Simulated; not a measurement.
1T-BiSBr monolayer: electronic bands.

Computed with an electronic-structure code: plane-wave DFT, PBE-D3(BJ), built-in PAW. Run with cutoff 420 eV, 12×12×1 k-mesh, smearing width 0.02585 eV, 1 layers, stack 1T-BiSBr monolayer. The program's warnings: xc potential rough in thin density. Semilocal functionals give gaps that are too small, and excitons are not included. Spin-orbit coupling is left out, which matters for the bands of elements this heavy.

The electronic bands at the labelled points (eV, zero at the Fermi level of the run, which the smearing sets inside the gap):

```csv
point,band 11,band 12,band 13,band 14,band 15,band 16,band 17,band 18
Γ,-2.27,-1.85,-1.85,-1.34,0.89,2.21,2.21,5.08
halfway,-2.99,-2.22,-1.90,-1.14,1.62,2.85,2.87,5.56
M,-3.49,-2.26,-2.03,-1.71,1.72,3.17,3.34,5.18
halfway,-3.53,-2.35,-2.19,-1.38,2.38,2.90,3.41,5.79
K,-4.06,-2.39,-2.19,-1.29,2.69,3.01,3.53,6.98
halfway,-2.79,-2.38,-2.05,-1.02,2.15,2.48,3.06,5.81
Γ,-2.27,-1.85,-1.85,-1.34,0.89,2.21,2.21,5.08
```

The electronic bands as a text plot (rows in eV, shown from -4.9 to 5.1 only):

```
    4.9 |+                                                      +
    4.5 |
    4.0 |
    3.6 |                           +++++++++
    3.2 |           ++++++++++++++++    ++   +++++++++
    2.8 |       +++++             ++++++++++++++++++  ++++
    2.4 |++++++++                 +++           +++++++++++++++++
    2.0 |   +                  +++                  +++++ +++++
    1.5 |    ++++++++++++++++++                          +++
    1.1 | +++                                               ++++
    0.7 |+                                                      +
    0.3 |
   -0.1 |
   -0.5 |
   -1.0 |   ********                            ***************
   -1.4 |***        *****       ****************               **
   -1.8 |***********************                         ********
   -2.2 |********************************************************
   -2.6 |** *****                           *****************  **
   -3.0 |  ****  *****                          ****     ******
   -3.5 |      *     ****************        ***      ******
   -3.9 |       ***            ****  ********      ******
   -4.3 |          ***             ****** **********
   -4.7 |             **************************
         Γ                   M           K                      Γ
```

**Question.** Describe the result.

On this path the gap is indirect, 1.84 eV, with the valence top between K and Γ and the conduction bottom at Γ. The least direct gap is 2.24 eV. The 28 valence electrons fill 14 bands exactly, which allows a gap.

Measured cost of this study's runs, whether or not they are used above (PBE-D3(BJ), BiSBr, 3 atoms, k-mesh 12×12×1, cutoff 420 eV), all on 2 threads of Intel Xeon Platinum 8259CL at 2.50GHz (Skylake/Cascade Lake), shared host:

| run | runs | wall time |
| --- | --- | --- |
| cell relaxation | 1 | 72 s |
| SCF, bands and DOS | 1 | 10 s |
| SCF and bands | 2 | 11 s each |

[Logs are printed without paths, hosts, clocks, repeated set-up lines and the standing remarks that a program may print on its own settings, such as how far it seeks lower states.]

[Hosts, paths, dates, database ids (printed as entryN), source tags and the programs' standing remarks are cut or masked in the printed files.]

[Maps of the electrostatic potential energy from the program leave out the sawtooth potential of an applied field or a dipole correction, so their vacuum need not be flat; planar profiles and work functions include it.]
